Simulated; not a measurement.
# Random alloy of the hcp Co-W line, x = 0.0312 (64 atoms): geometry optimisation, part 2 of 3

How does random alloy of the hcp Co-W line, x = 0.0312 (64 atoms) relax, and what do bonds and levels look like afterwards?

Kohn-Sham DFT, PBE, PAW (set soft_2), plane waves.

The cell: 62 Co and 2 W. The host structure and its lattice constant were typed by rule, without a check against the phase diagram. No spin–orbit coupling is included.

So far. Step 2 (Single point at the start): The r.m.s. force component of 0.29 eV/Å sets the starting point.

## 3. Cell and atoms relaxed

The cell is relaxed with the atoms, since the starting lattice needn't suit this functional.

File input.yaml:

```yaml
crystal:
  lattice:
    - [9.99596, 0.0, 0.0]
    - [-4.99798, 8.65676, 0.0]
    - [0.0, 0.0, 8.11394]
  atoms:
    [... the 64 atom lines of step 2 ...]
magnetization:
  spin_polarized: true
kpoints:
  mp_grid: { grid: [2, 2, 2] }
hamiltonian:
  xc: pbe
scf:
  occupations: { method: fermi_dirac, width: 0.1 }
  lower_state_search: "off"
output:
  forces: true
relax:
  f_tol: 0.04
  max_steps: 150
  cell: {}
```

Command:

```bash
$ dft run input.yaml --threads 6 --pin off --max-ram 76800MiB --backend cuda --events-out ev --progress --plain --runs-dir out
```

Numbers of over 12 decimals in the logs are rounded to 6 here.

The program printed:

```text
[...]
GPU FFT provider: cuFFT
GPU libraries: cuBLAS 13.8.2, cuFFT 12.4.0, cuSOLVER 12.3.4
Crystal: 64 atoms, lattice volume = 702.121 Å³
Basis set: ecut = 420 eV, 13719 PW (Γ), exchange–correlation on 144×144×120 points (8 copies of the dense FFT grid, shifted against one another)
Bands: 713, of which v1, the nominal top of the filled ones, is band 541 counted from 1 (540 counted from 0)
Symmetry: 1 space group operations
[...]
k-points: 8
[...]
Starting moments: Σ|m| = 105.4 μB on 62 of 64 sites
[...]
GPU buffer pool allocated for 311040 grid points (all kernels)
[...]
SCF iter   1: F=—  HF=-338600.269501 eV  |F-HF|=—  |Δ(HF+E_count)|=         —  Δρ=7.18e-2 (↑4.07e-2 ↓7.18e-2)  dr2=2.43e2  dr2_m=5.26e0  M=90.574 μB ∫|m|=93.800 μB  β_m=0.30  ethr=3.10e-3  ⟨swp⟩=4.0  Hψ=33659  notcnv=0  defer=755
[...]
SCF iter  29: F=-338590.699937 eV  HF=-338590.699937 eV  |F-HF|=6.99e-8  |Δ(HF+E_count)|=   4.40e-8  Δρ=2.83e-6 (↑1.51e-6 ↓2.83e-6)  dr2=8.73e-8  dr2_m=1.19e-8  M=92.189 μB ∫|m|=104.004 μB  ethr=9.24e-12  ⟨swp⟩=2.0  Hψ=29917  notcnv=0
SCF 1 converged in 29 iterations: F = -338590.699937 eV  dr2 = 8.73e-8
[...]
relax step   1: F+E_penalty+E_count = -338590.69993732 eV  Δ(F+E_penalty+E_count) = +0.000e0 eV  max|allowed force component| = 1.050e0 eV/Å  Δτ_max = 0.0000 Å  P = +0.800 GPa  Ω = 702.121 Å³  (29 SCF iters, dr2 threshold 1.00e-7 eV, accepted)
[...]
relax step   2: F+E_penalty+E_count = -338591.10964454 eV  Δ(F+E_penalty+E_count) = -4.097e-1 eV  max|allowed force component| = 5.645e-1 eV/Å  Δτ_max = 0.0352 Å  P = +0.071 GPa  Ω = 703.022 Å³  energy of the carried Pulay correction = -9.889e-4 eV  (16 SCF iters, dr2 threshold 6.40e-6 eV, accepted)
[...]
relax step   3: F+E_penalty+E_count = -338591.36262762 eV  Δ(F+E_penalty+E_count) = -2.530e-1 eV  max|allowed force component| = 1.945e-2 eV/Å  Δτ_max = 0.0543 Å  P = -0.007 GPa  Ω = 702.142 Å³  energy of the carried Pulay correction = -2.319e-5 eV  (16 SCF iters, dr2 threshold 6.40e-6 eV, accepted)
[...]
relax step   4: F+E_penalty+E_count = -338591.36200166 eV  Δ(F+E_penalty+E_count) = +6.260e-4 eV  max|allowed force component| = 1.940e-2 eV/Å  Δτ_max = 0.0000 Å  P = -0.005 GPa  Ω = 702.142 Å³  stress off target by 3.59e-2 GPa  SCF on the basis re-selected at this cell (its energy is not comparable with the rows above)  (14 SCF iters)
basis re-selected at this cell: Δ(F+E_penalty+E_count) = +6.260e-4 eV, ΔP = +0.002 GPa vs the last step (what re-selecting the basis moved, of the pressure what is left beyond the Pulay correction that the steps carried, after the strain that the cell walked since its last selection, [...]
SCF converged after 14 iterations
Magnetization: 92.0496 μB (587.0248 up, 494.9752 down)
Absolute magnetization: 104.1109 μB (∫|ρ↑−ρ↓|, with the PAW one-centre terms)
[...]
Per-site moments (μB) at R_I (Å): [(1.661247, 1.014086), (1.449455, 1.015476), (1.449915, 1.015614), (1.661088, 1.013868), (1.426744, 1.013307), [...]
Free energy (F): -338591.362002 eV
[...]
Internal energy: -338589.353149 eV  (E = F + TS)
E sigma→0 (E₀):  -338590.357575 eV
Entropy (-TS):   -2.008852 eV (-31.388 meV/atom)
Fermi energy:    18.940061 eV
[...]
--- Forces (eV/Å), atoms counted from 1 ---
  atom   1  Co    -0.00897733     0.00095639    -0.00436731
  atom   2  Co    -0.00316535     0.00543297     0.00423722
  atom   3  Co    -0.00304308    -0.00201612    -0.00096148
  atom   4  Co     0.00514023    -0.00001731     0.01287991
  atom   5  Co     0.00260096    -0.00878067     0.00273536
  atom   6  Co     0.00252153    -0.00997658    -0.00508728
  atom   7  Co    -0.00024397    -0.00764823    -0.01084731
  atom   8  Co     0.00137022    -0.00275310     0.00371348
  atom   9  Co    -0.00431588    -0.00006034     0.00124210
  atom  10  Co     0.00359839     0.01147410    -0.00444924
  atom  11  Co     0.00455592    -0.00596186     0.00069886
  atom  12  Co    -0.00161772     0.00577692    -0.00082811
  atom  13  Co    -0.00540551     0.00201095    -0.00055364
  atom  14  Co     0.00178991     0.00148488     0.01940207
[...]
atom  63  Co     0.00160329    -0.00391927    -0.00572128
  atom  64  Co    -0.00587224     0.00145799     0.00401836
  max |Σ_I F_I| component: 1.39e-6 eV/Å
--- Stress (GPa, compression-positive) ---
        0.002650       0.014348      -0.017170
        0.014348      -0.027893       0.003630
       -0.017170       0.003630       0.009898
  P = ⅓ Tr σ = -0.0051 GPa (-0.051 kbar)
--- Band table (eV; the first three rows and the last of 16) ---
[...]
--- Relaxed structure (3 steps of the walk, 3 accepted, 1 SCFs on fresh bases) ---
  F+E_penalty+E_count = -338591.36200166 eV   max|allowed force component| = 1.940e-2 eV/Å   (the final SCF, on the basis selected at the relaxed cell)
  cell:  # Å, volume = 702.1417 Å³
    - [10.020802, -0.000771531, 0.000846972]
    - [-5.011069, 8.676468, -0.00108334]
    - [0.000687505, -0.000618477, 8.076043]
  atoms:
    - { symbol: Co, position: [-0.000605469, 1.001720, 1.000986] }
    - { symbol: Co, position: [0.087795, 0.166478, 0.251045] }
    - { symbol: Co, position: [-0.003818, 1.000720, 0.499003] }
    - { symbol: Co, position: [0.084497, 0.165563, 0.748967] }
[...]
- { symbol: Co, position: [0.833986, 0.916227, 0.750280] }
```

Run time: 29 s. Hardware: 1 × NVIDIA H100 80GB HBM3 with 6 threads of AMD EPYC 7R13 (Zen 3), shared host; peak memory 1.7 GiB.

That memory is the host's; the program planned up to 21.7 GiB on the GPU.

The program notes that the band table was not solved further than the SCF left it.

The steps of the relaxation:

```
step  energy less that of the first step (eV)  largest force component (eV/Å)  pressure (GPa)  volume (Å³)
   1                                   0.0000                          1.0499            0.80       702.12
   2                                  -0.4097                          0.5645            0.07       703.02
   3                                  -0.6627                          0.0195           -0.01       702.14
  4*                                  -0.6621                          0.0194           -0.01       702.14
```

Relaxation steps marked * repeat the geometry before them on a plane-wave basis chosen anew for their cell, so energy and pressure can jump there.

```
     cell as run  before   after  change
           a (Å)   9.996  10.021  +0.2 %
           b (Å)   9.996  10.020  +0.2 %
           c (Å)   8.114   8.076  -0.5 %
           α (°)   90.00   90.01  +0.0 %
           γ (°)  120.00  120.01  +0.0 %
volume (Å³/atom)   10.97   10.97  +0.0 %
```

The atoms that moved most (Å, as changes of fractional coordinates times the final cell):

```
atom      dx      dy      dz  length
 Co2   0.067  -0.019   0.054   0.088
 Co3  -0.077   0.022  -0.014   0.081
 Co5   0.033   0.028  -0.053   0.068
Co18   0.009   0.060  -0.026   0.066
Co15  -0.003  -0.065   0.001   0.065
Co57  -0.046   0.044   0.012   0.065
Co39   0.006   0.064   0.004   0.064
 Co6   0.044   0.041   0.018   0.063
```

The relaxation changed the energy by -10.3 meV/atom, and atoms moved by 0.043 Å r.m.s., 0.088 Å at most.

## 4. Local order after relaxation

Bonds before and after, by the cutoffs listed below:

```
 pair  bonds before  bonds after  mean before (Å)  mean after (Å)  spread before (Å)  spread after (Å)
Co-Co           360          360            2.495           2.492              0.027             0.024
 Co-W            24           24            2.493           2.536              0.020             0.010
```

Density 9.51 g/cm³, 10.97 Å³ an atom.

Pair distribution functions g(r), in bins of 0.2 Å:

```
r (Å)  total  Co-Co  Co-W   W-W
 2.40   5.70   6.05  0.00  0.00
 2.60   2.73   2.36  8.50  0.00
 2.80   0.00   0.00  0.00  0.00
 3.00   0.00   0.00  0.00  0.00
 3.20   0.00   0.00  0.00  0.00
 3.40   0.28   0.25  0.74  0.00
 3.60   1.82   1.85  1.45  0.00
 3.80   0.00   0.00  0.00  0.00
 4.00   0.51   0.50  0.56  0.00
 4.20   0.42   0.45  0.00  0.00
 4.40   3.80   3.77  4.33  0.00
 4.60   0.00   0.00  0.00  0.00
 4.80   2.32   2.32  2.37  0.00
 5.00   1.04   1.04  1.07  0.00
 5.20   0.00   0.00  0.00  0.00
 5.40   0.00   0.00  0.00  0.00
 5.60   1.68   1.68  1.44  9.00
 5.80   0.18   0.18  0.26  0.00
 6.00   1.43   1.44  1.28  0.00
 6.20   1.25   1.25  1.42  0.00
 6.40   1.27   1.26  1.30  0.00
 6.60   2.50   2.50  2.46  0.00
 6.80   0.47   0.46  0.60  0.00
 7.00   0.01   0.01  0.00  0.00
 7.20   1.01   1.01  1.05  0.00
 7.40   0.26   0.24  0.48  0.00
 7.60   0.68   0.69  0.40  2.46
 7.80   1.98   2.00  1.79  0.00
```

Neighbours by pair of elements; one cutoff, the widest of the pairs' first minima of g(r), serves all pairs of this metal:

```
pair A-B  cutoff (Å)  bonds  mean length (Å)  spread (Å)  shortest (Å)  B about A  A about B
   Co-Co        2.93    360             2.49       0.024          2.45       11.6       11.6
    Co-W        2.93     24             2.54        0.01          2.52      0.387         12
```

How many atoms have how many bonded neighbours:

```
element  mean  12
     Co    12  62
      W    12   2
```

Counting bonds as in the table, all Co atoms have 12 and all W atoms have 12 bonded neighbours.

## 5. Single point at the relaxed geometry

The electronic structure is read at the final geometry, in a run of its own.

File input.yaml:

```yaml
crystal:
  lattice:
    - [10.0208, -0.00077, 0.00085]
    - [-5.01107, 8.67647, -0.00108]
    - [0.00069, -0.00062, 8.07604]
  atoms:
    - { symbol: Co, position: [0.99939, 0.00172, 0.00099], spin: 1.7 }
    - { symbol: Co, position: [0.08779, 0.16648, 0.25105], spin: 1.7 }
    - { symbol: Co, position: [0.99618, 0.00072, 0.499], spin: 1.7 }
    - { symbol: Co, position: [0.0845, 0.16556, 0.74897], spin: 1.7 }
    [... 54 atom lines left out ...]
    - { symbol: Co, position: [0.74999, 0.50089, 0.50053], spin: 1.7 }
    - { symbol: Co, position: [0.83313, 0.66673, 0.75041], spin: 1.7 }
    - { symbol: Co, position: [0.75028, 0.74975, 0.9999], spin: 1.7 }
    - { symbol: Co, position: [0.83281, 0.91291, 0.24987], spin: 1.7 }
    - { symbol: Co, position: [0.74951, 0.74933, 0.50043], spin: 1.7 }
    - { symbol: Co, position: [0.83399, 0.91623, 0.75028], spin: 1.7 }
magnetization:
  spin_polarized: true
kpoints:
  mp_grid: { grid: [2, 2, 2] }
hamiltonian:
  xc: pbe
scf:
  occupations: { method: fermi_dirac, width: 0.1 }
  lower_state_search: "off"
output:
  forces: true
  stress: true
  populations: true
  dos:
    method: { smearing: { sigma: 0.08 } }
    de: 0.05
    projected: { site_lists: { Co: [Co], W: [W] } }
  eigenvalues: true
  write_density: true
  write_potential: true
  volumetric_format: npy
```

The program printed:

```text
[...]
GPU FFT provider: cuFFT
GPU libraries: cuBLAS 13.8.2, cuFFT 12.4.0, cuSOLVER 12.3.4
Crystal: 64 atoms, lattice volume = 702.142 Å³
Basis set: ecut = 420 eV, 13707 PW (Γ), exchange–correlation on 144×144×108 points (8 copies of the dense FFT grid, shifted against one another)
Bands: 713, of which v1, the nominal top of the filled ones, is band 541 counted from 1 (540 counted from 0)
Symmetry: 1 space group operations
[...]
k-points: 8
[...]
Starting moments: Σ|m| = 105.4 μB on 62 of 64 sites
[...]
GPU buffer pool allocated for 279936 grid points (all kernels)
[...]
SCF iter   1: F=—  HF=-338603.902005 eV  |F-HF|=—  |Δ(HF+E_count)|=         —  Δρ=7.81e-2 (↑4.18e-2 ↓7.81e-2)  dr2=2.92e2  dr2_m=6.08e0  M=90.342 μB ∫|m|=93.526 μB  β_m=0.30  ethr=3.10e-3  ⟨swp⟩=4.0  Hψ=33649  notcnv=0  defer=767
[...]
SCF iter  30: F=-338591.362002 eV  HF=-338591.362002 eV  |F-HF|=5.95e-8  |Δ(HF+E_count)|=   1.57e-9  Δρ=1.66e-6 (↑8.03e-7 ↓1.66e-6)  dr2=6.13e-8  dr2_m=4.21e-9  M=92.049 μB ∫|m|=104.078 μB  ethr=9.24e-12  ⟨swp⟩=6.0  Hψ=51402  notcnv=0
SCF 1 converged in 30 iterations: F = -338591.362002 eV  dr2 = 6.13e-8
[...]
SCF converged after 30 iterations
Magnetization: 92.0495 μB (587.0247 up, 494.9753 down)
Absolute magnetization: 104.1106 μB (∫|ρ↑−ρ↓|, with the PAW one-centre terms)
[...]
Per-site moments (μB) at R_I (Å): [(1.661259, 1.014068), (1.449374, 1.015474), (1.449947, 1.015596), (1.661077, 1.013881), (1.426786, 1.013289), [...]
Free energy (F): -338591.362002 eV
[...]
Internal energy: -338589.353151 eV  (E = F + TS)
E sigma→0 (E₀):  -338590.357576 eV
Entropy (-TS):   -2.008851 eV (-31.388 meV/atom)
Fermi energy:    18.940067 eV
[...]
--- Forces (eV/Å), atoms counted from 1 ---
  atom   1  Co    -0.00865293     0.00091732    -0.00449904
  atom   2  Co    -0.00257204     0.00535854     0.00386234
  atom   3  Co    -0.00266366    -0.00203979    -0.00082356
  atom   4  Co     0.00495726     0.00022383     0.01262841
  atom   5  Co     0.00265618    -0.00849509     0.00304097
  atom   6  Co     0.00252538    -0.01000415    -0.00511023
  atom   7  Co    -0.00026789    -0.00755597    -0.01075835
  atom   8  Co     0.00159177    -0.00265677     0.00348838
  atom   9  Co    -0.00415963    -0.00032724     0.00155050
  atom  10  Co     0.00318278     0.01178116    -0.00466539
  atom  11  Co     0.00459204    -0.00577524     0.00062069
  atom  12  Co    -0.00217953     0.00605907    -0.00097898
  atom  13  Co    -0.00591801     0.00242826    -0.00041700
  atom  14  Co     0.00190610     0.00122023     0.01957479
[...]
atom  63  Co     0.00194189    -0.00391815    -0.00528917
  atom  64  Co    -0.00611368     0.00115361     0.00401125
  max |Σ_I F_I| component: 4.38e-7 eV/Å
--- Stress (GPa, compression-positive) ---
        0.002664       0.014426      -0.017202
        0.014426      -0.028033       0.003571
       -0.017202       0.003571       0.009929
  P = ⅓ Tr σ = -0.0051 GPa (-0.051 kbar)
--- Band table (eV; the first three rows and the last of 16) ---
[...]
--- Löwdin populations: 64 sites ---
  site symbol       q [e]    m [muB]
     0     Co     16.7704     1.6502
     1     Co     16.7732     1.4400
     2     Co     16.7731     1.4406
[...]
63     Co     16.7801     1.6407
  spilling = 0.012637 (of n_electrons = 1082.000000)
```

Run time: 16 s. Hardware: 1 × NVIDIA H100 80GB HBM3 with 6 threads; peak memory 2.2 GiB.

That memory is the host's; the program planned up to 24.4 GiB on the GPU.

Read from the output:

* free energy: -338591.3620 eV
* free energy per atom: -5290.4900 eV/atom
* SCF cycles: 30
* pressure: -0.005147 GPa
* r.m.s. force component: 0.00556 eV/Å
* longest force: 0.02057 eV/Å
* Fermi energy: 18.94 eV
* levels partly filled by over 2 per cent: 368
* total moment: 92.05 μB
* absolute moment: 104.1 μB
* spilling of the projection: 0.01264

Magnetic moments by element:

```
element  coordination  atoms  mean moment (μB)  spread   least    most
     Co           all     62              1.58   0.116    1.39    1.71
      W           all      2            -0.425  1.0e-4  -0.425  -0.425
```

States in the cell by windows of 1 eV, zero at the Fermi level; the larger projections on atomic orbitals stand beside the total:

```
from (eV)  to (eV)  total up  total down   Co d  Co s
      -18      -10       0.0         0.0    0.0   0.0
      -10       -9       0.1         0.1    0.0   0.2
       -9       -8       1.2         1.3    0.0   2.4
       -8       -7       2.9         2.7    0.1   5.1
       -7       -6       4.6         4.7    0.7   8.1
       -6       -5      14.6         8.6    8.1  13.2
       -5       -4      44.1        15.6   44.7  10.8
       -4       -3      54.7        33.0   76.1   7.0
       -3       -2      88.1        50.4  128.1   4.1
       -2       -1      62.1        54.4  109.2   2.7
       -1        0      58.2        67.6  118.4   3.4
        0        1      12.2        58.3   62.7   3.3
        1        2      11.8        46.9   46.3   5.7
        2        3       8.2        13.4    8.9   5.9
        3        4       7.2         7.6    3.8   4.7
        4        5       8.1         8.0    2.8   3.7
```

The stored curve holds about 569 of the 1082 electrons; the rest, give or take the few that broadening carries across the Fermi level, lie in deeper levels below its range.

The levels nearest the highest filled one (over half full), pooled over k-points and spins:

```
level less the highest filled one (eV)  occupation
                               -0.0063       0.525
                               -0.0025       0.515
                               -0.0011       0.512
                               -9.0e-4       0.511
                                     0       0.509
                                     0       0.509
                                0.0107       0.482
                                0.0107       0.482
                                 0.011       0.482
                                0.0112       0.481
                                0.0146       0.473
                                0.0154       0.471
```

Spin density in the ab plane at fractional z = 0.246, with atoms of Co and W within 0.2 Å of it.

Ten even steps from '_' (-0.1 e/Å³) to '@' (4.9 e/Å³), each cell a mean:
```
____....__________....__________....__________....______
__::##==________::##++________::%%==________::##==______
__--++..________--++..________--**..________--++..______
________________________________________________________
________________________________________________________
________________________________________________________
____..::__________..::__________..::__________..::______
__::@@**..______::@@**________::@@++..______::@@++..____
__--++..________--++..________--**..________--++..______
________________________________________________________
________________________________________________________
________________________________________________________
____..::__________..::__________..::__________..::______
__::%%++..______::@@++________::@@++________::%%==______
__::==..________--++..________--++..________--==..______
________________________________________________________
________________________________________________________
________________________________________________________
____..::__________..::__________....____________________
__..##++________::%%++________::%%--____________________
__::++::________::==..________--++..____________________
________________________________________________________
________________________________________________________
________________________________________________________
```
Columns run along a (10.0 Å), rows up along b (10.0 Å). Atoms in or near the plane, at fractional coordinates: Co at (0.09, 0.17), Co at (0.09, 0.42), Co at (0.08, 0.67), Co at (0.08, 0.91), Co at (0.34, 0.17), Co at (0.33, 0.42), Co at (0.33, 0.67), Co at (0.33, 0.91), Co at (0.58, 0.17), Co at (0.58, 0.42), Co at (0.58, 0.67), Co at (0.58, 0.91), W at (0.83, 0.17), Co at (0.83, 0.42) and more.

Valence density in the ab plane at fractional z = 0.246, with atoms of Co and W within 0.2 Å of it. It is the smooth field of the valence electrons, not physical close to the nuclei.

Values in e/Å³, 13 rows by 16 columns, each cell a mean:
```
 2 19  5  0  2 18  6  0  2 18  5  0  2 17  6  0
 6 16  1  0  5 17  2  0  7 17  1  0  6 17  2  0
 1  0  0  0  1  1  0  0  1  1  0  0  1  1  0  0
 1 10  5  0  1 10  4  0  1 10  4  0  1 10  4  0
 6 23  3  0  6 25  3  0  6 24  3  0  7 24  3  0
 1  1  0  0  1  1  0  0  1  1  0  0  1  1  0  0
 1  4  3  0  1  4  3  0  1  4  3  0  1  5  3  0
 5 28  6  0  5 29  5  0  6 28  5  0  6 28  5  0
 2  2  0  0  2  2  0  0  2  2  0  0  2  2  0  0
 0  1  1  0  0  2  2  0  0  1  1  0  0  1  2  1
 3 26  7  0  4 28  6  0  5 27  5  1  3  5  3  1
 3  7  1  0  3  6  1  0  5  6  1  1  3  3  1  0
 0  1  1  0  0  0  1  0  0  0  1  0  1  1  1  0
```
Columns run along a (10.0 Å), rows up along b (10.0 Å). Atoms in or near the plane, at fractional coordinates: Co at (0.09, 0.17), Co at (0.09, 0.42), Co at (0.08, 0.67), Co at (0.08, 0.91), Co at (0.34, 0.17), Co at (0.33, 0.42), Co at (0.33, 0.67), Co at (0.33, 0.91), Co at (0.58, 0.17), Co at (0.58, 0.42), Co at (0.58, 0.67), Co at (0.58, 0.91), W at (0.83, 0.17), Co at (0.83, 0.42) and more.

The cell holds a total moment of 92.0 μB, from site moments of up to 1.7 μB that point both ways; no search proves this magnetic order the lowest. Within 0.4 eV of the Fermi level the largest share is Co d (92 % of the projected weight).

The surroundings of Co38, picked at random, nearest first, numbered as they follow in the input and with coordinates relative to it.

```
atom      x      y      z  distance (Å)  bonds  moment (μB)
Co38   0.00   0.00   0.00          0.00     12         1.64
Co39   0.01  -1.42   2.02          2.47     12         1.43
Co41  -1.25   0.71  -2.02          2.48     12         1.70
Co18  -1.25  -2.14  -0.03          2.48     12         1.44
Co57   1.25   0.72  -2.02          2.48     12         1.66
Co43  -1.25   0.72   2.02          2.48     12         1.66
Co59   1.25   0.72   2.02          2.48     12         1.67
Co37   0.01  -1.45  -2.02          2.49     12         1.65
Co54   2.49   0.03   0.00          2.49     12         1.46
Co42  -1.25   2.16   0.00          2.49     12         1.66
Co58   1.25   2.16   0.00          2.49     12         1.67
Co34   1.21  -2.18   0.01          2.49     12         1.45
Co22  -2.50   0.00   0.00          2.50     12         1.64
```

The column of bonds counts only the pairs Co-Co within 2.93 Å, Co-W within 2.93 Å; other neighbours, such as metal atoms beside each other in a compound, aren't counted, and periodic images can show an atom twice.

[end of part 2 of 3]

[Logs are printed without paths, hosts, clocks, repeated set-up lines and the standing remarks that a program may print on its own settings, such as how far it seeks lower states.]

[Hosts, paths, dates, database ids (printed as entryN), source tags and the programs' standing remarks are cut or masked in the printed files.]
